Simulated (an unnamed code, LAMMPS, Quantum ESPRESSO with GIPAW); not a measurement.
# NMR parameters of a model of phosphate glass, P6ZnO16, part 2 of 3

LAMMPS, the unnamed code and Quantum ESPRESSO with GIPAW; PBEsol.

So far: Making the glass; Relaxation by DFT.

### 3. Field gradients

Quadrupolar couplings follow from the ground-state density, with its shape near the nuclei restored by PAW, so they come from a single point.

This step: DFT, PBEsol, plane waves, PAW, scalar-relativistic, field gradients; PAW set soft_1, on the relaxed atoms.

Contents of input.yaml:

```yaml
crystal:
  lattice:
    - [6.64526458, -0.18490608, 0.49780387]
    - [-0.18490608, 6.89439347, 0.30428859]
    - [0.49780387, 0.30428859, 7.25863232]
  atoms:
    - { symbol: P, position: [0.14495654, 0.11663595, 0.05700212] }
    - { symbol: P, position: [0.48938477, 1.0016049, 0.79804999] }
[... 15 atom lines left out ...]
    - { symbol: O, position: [0.10271746, 0.57613854, 0.22238779] }
    - { symbol: O, position: [0.70184024, 0.08204311, 0.79922309] }
    - { symbol: O, position: [0.50924196, 0.6125307, 0.57713437] }
    - { symbol: O, position: [0.43536735, 0.46548948, 0.29024539] }
    - { symbol: O, position: [0.73413071, 0.34278608, 0.45046986] }
    - { symbol: O, position: [0.39358646, 0.42122627, 0.89804756] }
  symmetry: { detect: false }
kpoints:
  mp_grid: { grid: [2, 2, 2] }
scf:
  occupations: { method: fixed }
hamiltonian:
  xc: pbesol
  pseudopotentials:
    kind: paw
    frozen_core: stored
    paw: { folder: soft_1 }
    xc_functional: pbe
output:
  forces: true
  stress: true
  efg: { quadrupole_moments_barn: { Zn: 0.122, O: -0.02558 } }
  write_density: true
  write_potential: true
  elf: true
  volumetric_format: npy
```

Run with:

```bash
$ dft run input.yaml --threads 4 --pin off --max-ram 14336MiB --backend cpu --events-out ev --progress --plain --runs-dir out
```

What it wrote:

```text
[... set-up, SCF cycles and energies left out ...]
--- PAW observables at the nuclei: V_zz in 10²¹ V/m², potentials from the cell's mean, atoms counted from 1 ---
  atom   1  P  V_zz =    -7.353042   η = 0.4305   by run symmetry: not_imposed
            electrostatic potential = -1484.690010 V   contact ρ = none
  atom   2  P  V_zz =    -9.580296   η = 0.4635   by run symmetry: not_imposed
            electrostatic potential = -1486.762681 V   contact ρ = none
  atom   3  P  V_zz =    -5.108514   η = 0.1379   by run symmetry: not_imposed
            electrostatic potential = -1484.222778 V   contact ρ = none
  atom   4  P  V_zz =    -6.017094   η = 0.2633   by run symmetry: not_imposed
            electrostatic potential = -1484.915486 V   contact ρ = none
  atom   5  P  V_zz =    -6.484794   η = 0.3489   by run symmetry: not_imposed
            electrostatic potential = -1485.021803 V   contact ρ = none
  atom   6  P  V_zz =    -8.489072   η = 0.7974   by run symmetry: not_imposed
            electrostatic potential = -1486.688107 V   contact ρ = none
  atom   7  Zn V_zz =    +4.337425   η = 0.9736   by run symmetry: not_imposed   C_q = +12.7952 MHz
            electrostatic potential = -3938.938388 V   contact ρ = none
  atom   8  O  V_zz =    +8.941804   η = 0.5946   by run symmetry: not_imposed   C_q = -5.5307 MHz
            electrostatic potential = -618.109641 V   contact ρ = none
  atom   9  O  V_zz =    +7.437324   η = 0.2668   by run symmetry: not_imposed   C_q = -4.6001 MHz
            electrostatic potential = -619.187578 V   contact ρ = none
  atom  10  O  V_zz =   +10.525996   η = 0.2732   by run symmetry: not_imposed   C_q = -6.5106 MHz
            electrostatic potential = -617.535037 V   contact ρ = none
  atom  11  O  V_zz =    +6.768385   η = 0.0840   by run symmetry: not_imposed   C_q = -4.1864 MHz
            electrostatic potential = -618.122017 V   contact ρ = none
  atom  12  O  V_zz =   +13.760210   η = 0.5190   by run symmetry: not_imposed   C_q = -8.5110 MHz
            electrostatic potential = -616.221531 V   contact ρ = none
  atom  13  O  V_zz =   +15.817720   η = 0.2015   by run symmetry: not_imposed   C_q = -9.7836 MHz
            electrostatic potential = -615.086934 V   contact ρ = none
  atom  14  O  V_zz =   +14.303232   η = 0.3799   by run symmetry: not_imposed   C_q = -8.8469 MHz
            electrostatic potential = -616.736972 V   contact ρ = none
  atom  15  O  V_zz =   +10.070277   η = 0.1614   by run symmetry: not_imposed   C_q = -6.2287 MHz
            electrostatic potential = -617.073609 V   contact ρ = none
  atom  16  O  V_zz =   +15.239788   η = 0.2292   by run symmetry: not_imposed   C_q = -9.4261 MHz
            electrostatic potential = -615.351086 V   contact ρ = none
  atom  17  O  V_zz =   +13.347008   η = 0.5916   by run symmetry: not_imposed   C_q = -8.2554 MHz
            electrostatic potential = -615.365406 V   contact ρ = none
  atom  18  O  V_zz =   +14.373249   η = 0.3514   by run symmetry: not_imposed   C_q = -8.8902 MHz
            electrostatic potential = -615.159836 V   contact ρ = none
  atom  19  O  V_zz =   +10.482863   η = 0.1035   by run symmetry: not_imposed   C_q = -6.4839 MHz
            electrostatic potential = -618.175177 V   contact ρ = none
  atom  20  O  V_zz =   +12.942159   η = 0.4408   by run symmetry: not_imposed   C_q = -8.0050 MHz
            electrostatic potential = -616.054740 V   contact ρ = none
  atom  21  O  V_zz =   +14.902473   η = 0.2837   by run symmetry: not_imposed   C_q = -9.2175 MHz
            electrostatic potential = -615.070689 V   contact ρ = none
  atom  22  O  V_zz =    +7.854951   η = 0.2537   by run symmetry: not_imposed   C_q = -4.8585 MHz
            electrostatic potential = -617.557824 V   contact ρ = none
  atom  23  O  V_zz =    +7.915047   η = 0.3189   by run symmetry: not_imposed   C_q = -4.8956 MHz
            electrostatic potential = -619.037422 V   contact ρ = none
--- Band table (eV; the first three rows and the last of 8) ---
[...]
```

It took 9 s on 4 threads of Arm Neoverse V1, shared host; peak memory 0.95 GiB; 33 s of CPU time.

The largest coupling is 12.8 MHz, on Zn7 (Zn[5]).

Valence density in the ab plane at fractional z = 0.797, with atoms of P and O within 0.2 Å of it. It is the smooth field of the valence electrons, not physical close to the nuclei.

Ten steps, logarithmic in the rise over the least value, from '_' (0.0 e/Å³) to '@' (7.2 e/Å³), each cell a mean:
```
________..::--====--==++++====::..____
__________..::====++++==--::....______
__________..::--++****==::..__________
____________..--**####++--..__________
____________..--**####++--......______
____________..--++****++--------::..__
____________..::==++++==++++****==::__
____________..--====::==**##@@@@**--..
__________..::==++++--==**%%@@@@##==..
__________::--++**++====++##%%%%**--..
..________::==++**++==----==++++==--::
::....____::--++++==--::::::--==++++--
--::....__..::----::......::--++####++
----::..____..............::--**####++
----::..______........::--======++++==
::::::........::::::--==**##**++----::
............::--======**%%@@%%**--....
________..::--======++##%%@@@@**--..__
________..::==++==::==**##%%##==::____
```
Columns run along a (6.7 Å), rows up along b (6.9 Å). Atoms in or near the plane, at fractional coordinates: P at (0.49, 0.00), P at (0.55, 0.57), O at (0.77, 0.55), O at (0.70, 0.08).

ELF in the ab plane at fractional z = 0.797, with atoms of P and O within 0.2 Å of it. It is the smooth field of the valence electrons, not physical close to the nuclei.

Values, 10 rows by 16 columns, each cell a mean:
```
0.00 0.00 0.03 0.12 0.25 0.37 0.37 0.27 0.34 0.38 0.39 0.46 0.49 0.33 0.08 0.00
0.00 0.00 0.01 0.03 0.05 0.15 0.44 0.72 0.77 0.64 0.27 0.05 0.02 0.01 0.00 0.00
0.00 0.00 0.00 0.00 0.04 0.24 0.57 0.75 0.77 0.69 0.31 0.13 0.24 0.32 0.22 0.06
0.04 0.00 0.00 0.01 0.03 0.10 0.26 0.41 0.36 0.25 0.48 0.66 0.76 0.82 0.70 0.32
0.03 0.00 0.00 0.05 0.23 0.43 0.58 0.53 0.15 0.15 0.71 0.69 0.52 0.78 0.71 0.27
0.04 0.02 0.01 0.05 0.38 0.68 0.74 0.74 0.61 0.34 0.41 0.58 0.61 0.46 0.23 0.09
0.14 0.23 0.14 0.03 0.14 0.46 0.59 0.54 0.31 0.09 0.06 0.11 0.13 0.09 0.08 0.11
0.33 0.50 0.34 0.07 0.02 0.04 0.07 0.07 0.07 0.17 0.35 0.38 0.22 0.10 0.09 0.12
0.25 0.30 0.13 0.03 0.07 0.18 0.30 0.32 0.38 0.67 0.73 0.67 0.75 0.46 0.11 0.08
0.03 0.03 0.02 0.09 0.26 0.45 0.47 0.12 0.12 0.68 0.73 0.64 0.82 0.69 0.19 0.02
```
Columns run along a (6.7 Å), rows up along b (6.9 Å). Atoms in or near the plane, at fractional coordinates: P at (0.49, 0.00), P at (0.55, 0.57), O at (0.77, 0.55), O at (0.70, 0.08).

### 4. Ground state in pw.x

The magnetic response is built on the occupied wave functions of its own program, converged tightly since errors pass straight into the currents.

A patched development version of Quantum ESPRESSO. The PAW files were made with ld1.x from the pslibrary 1.0.0 recipes, with GIPAW reconstruction switched on.

Contents of scf.in:

```
&control
  calculation = 'scf'
  prefix = 'x'
  outdir = './tmp/'
  pseudo_dir = './'
/
&system
  ibrav = 0
  nat = 23
  ntyp = 3
  ecutwfc = 50
  ecutrho = 330
  nbnd = 69
  nosym = .true.
/
&electrons
  conv_thr = 1.0d-09
  mixing_beta = 0.7
  electron_maxstep = 100
/
ATOMIC_SPECIES
  P 30.974 P.pbesol-n-kjpaw_psl.1.0.0-gipaw.UPF
  Zn 65.380 Zn.pbesol-dn-kjpaw_psl.1.0.0-gipaw.UPF
  O 15.999 O.pbesol-n-kjpaw_psl.1.0.0-gipaw.UPF
CELL_PARAMETERS angstrom
  6.64526458 -0.18490608 0.49780387
  -0.18490608 6.89439347 0.30428859
  0.49780387 0.30428859 7.25863232
ATOMIC_POSITIONS crystal
  P 0.14495654 0.11663595 0.05700212
  P 0.48938477 1.00160490 0.79804999
  P 0.19848137 0.40890082 0.33950247
  P 0.61261121 0.50945405 0.41124701
  P 0.96858183 0.75222690 0.29837658
  P 0.54504798 0.57122643 0.80229931
  Zn 0.88100878 0.30683619 0.72168112
  O 0.76911414 0.54683002 0.79716450
  O 0.36998868 1.04021469 0.64641427
  O 1.03025877 0.22855845 0.93395908
  O 0.99677899 0.80493871 0.48226915
  O 0.35977722 0.04887663 1.00404279
  O 0.16257963 0.21613914 0.24600491
  O 0.49001181 0.77458216 0.87076105
  O 0.12824027 0.38416647 0.54088605
  O 0.01225968 0.91504142 0.13049102
  O 0.74255516 0.67773389 0.26995153
  O 0.10271746 0.57613854 0.22238779
  O 0.70184024 0.08204311 0.79922309
  O 0.50924196 0.61253070 0.57713437
  O 0.43536735 0.46548948 0.29024539
  O 0.73413071 0.34278608 0.45046986
  O 0.39358646 0.42122627 0.89804756
K_POINTS automatic
  2 2 2 1 1 1
```

Run with:

```bash
$ mpirun -np 4 pw.x -nk 2 -in scf.in > scf.out
```

What it wrote:

```text
bravais-lattice index     =            0
     lattice parameter (alat)  =      12.5978  a.u.
     unit-cell volume          =    2226.4561 (a.u.)^3
     number of atoms/cell      =           23
     number of atomic types    =            3
     number of electrons       =       138.00
     number of Kohn-Sham states=           69
     kinetic-energy cutoff     =      50.0000  Ry
     charge density cutoff     =     330.0000  Ry
     scf convergence threshold =      1.0E-09
     mixing beta               =       0.7000
     number of iterations used =            8  plain     mixing
     Exchange-correlation= SLA-PW-PSX-PSC
                           (   1   4  10   8   0   0   0)
[...]
P                 5.00    30.97400     P ( 1.00)
     Zn               12.00    65.38000     Zn( 1.00)
     O                 6.00    15.99900     O ( 1.00)

     No symmetry found
[...]
number of k points=     4
[...]
Dense  grid:   225427 G-vectors     FFT dimensions: (  75,  75,  80)

     Smooth grid:   106289 G-vectors     FFT dimensions: (  60,  60,  64)

     Check: negative core charge=   -0.000004

     Initial potential from superposition of free atoms

     starting charge     137.9955, renormalised to     138.0000
     Starting wfcs are   97 randomized atomic wfcs

     Self-consistent Calculation

     iteration #  1     ecut=    50.00 Ry     beta= 0.70
     Davidson diagonalization with overlap
     ethr =  1.00E-02,  avg # of iterations =  2.0

     total energy              =   -1220.50616447 Ry
     estimated scf accuracy    <       7.86880861 Ry

     iteration #  2     ecut=    50.00 Ry     beta= 0.70
     Davidson diagonalization with overlap
     ethr =  5.70E-03,  avg # of iterations =  9.2

     total energy              =   -1224.89322869 Ry
     estimated scf accuracy    <       7.31365682 Ry

     iteration #  3     ecut=    50.00 Ry     beta= 0.70
     Davidson diagonalization with overlap
     ethr =  5.30E-03,  avg # of iterations =  2.0

     total energy              =   -1224.71170221 Ry
     estimated scf accuracy    <       2.00252747 Ry

     iteration #  4     ecut=    50.00 Ry     beta= 0.70
     Davidson diagonalization with overlap
     ethr =  1.45E-03,  avg # of iterations =  8.0

     total energy              =   -1226.64228699 Ry
     estimated scf accuracy    <       1.62271759 Ry

     iteration #  5     ecut=    50.00 Ry     beta= 0.70
     Davidson diagonalization with overlap
     ethr =  1.18E-03,  avg # of iterations =  1.0

     total energy              =   -1226.37685297 Ry
     estimated scf accuracy    <       0.91134518 Ry

     iteration #  6     ecut=    50.00 Ry     beta= 0.70
     Davidson diagonalization with overlap
     ethr =  6.60E-04,  avg # of iterations =  4.5

     total energy              =   -1226.52117746 Ry
     estimated scf accuracy    <       0.16552497 Ry

[...]
total energy              =   -1226.60581655 Ry
[...]
iteration # 36     ecut=    50.00 Ry     beta= 0.70
     Davidson diagonalization with overlap
     ethr =  1.81E-12,  avg # of iterations =  4.8

     total energy              =   -1226.60581655 Ry
     estimated scf accuracy    <          1.3E-09 Ry

     iteration # 37     ecut=    50.00 Ry     beta= 0.70
     Davidson diagonalization with overlap
     ethr =  9.16E-13,  avg # of iterations =  2.0

     total energy              =   -1226.60581655 Ry
     estimated scf accuracy    <          1.1E-09 Ry

     iteration # 38     ecut=    50.00 Ry     beta= 0.70
     Davidson diagonalization with overlap
     ethr =  7.95E-13,  avg # of iterations =  2.0

     End of self-consistent calculation
     [one-electron energies left out]

!    total energy              =   -1226.60581655 Ry
     total all-electron energy =    -10088.996594 Ry
     estimated scf accuracy    <          5.9E-10 Ry

     The total energy is the sum of the following terms:
     one-electron contribution =    -525.90634026 Ry
     hartree contribution      =     340.35930772 Ry
     xc contribution           =    -192.78964924 Ry
     ewald contribution        =    -363.57420994 Ry
     one-center paw contrib.   =    -484.69492482 Ry

     convergence has been achieved in  38 iterations
[...]
JOB DONE.
```

(Part 2 of 3 ends here.)

[Banner, clock, file and message-heading lines were taken out of the pw.x and gipaw.x logs.]

[Logs are printed without paths, hosts, clocks, repeated set-up lines and the standing remarks that a program may print on its own settings, such as how far it seeks lower states.]

[Hosts, paths, dates, database ids (printed as entryN), source tags and the programs' standing remarks are cut or masked in the printed files.]

[Where a shifted k mesh is named, it is that of the shielding runs; field gradients and relaxations by the unnamed code can have run on the unshifted mesh.]

[This study's Quantum ESPRESSO runs used a patched development version (8.0dev).]
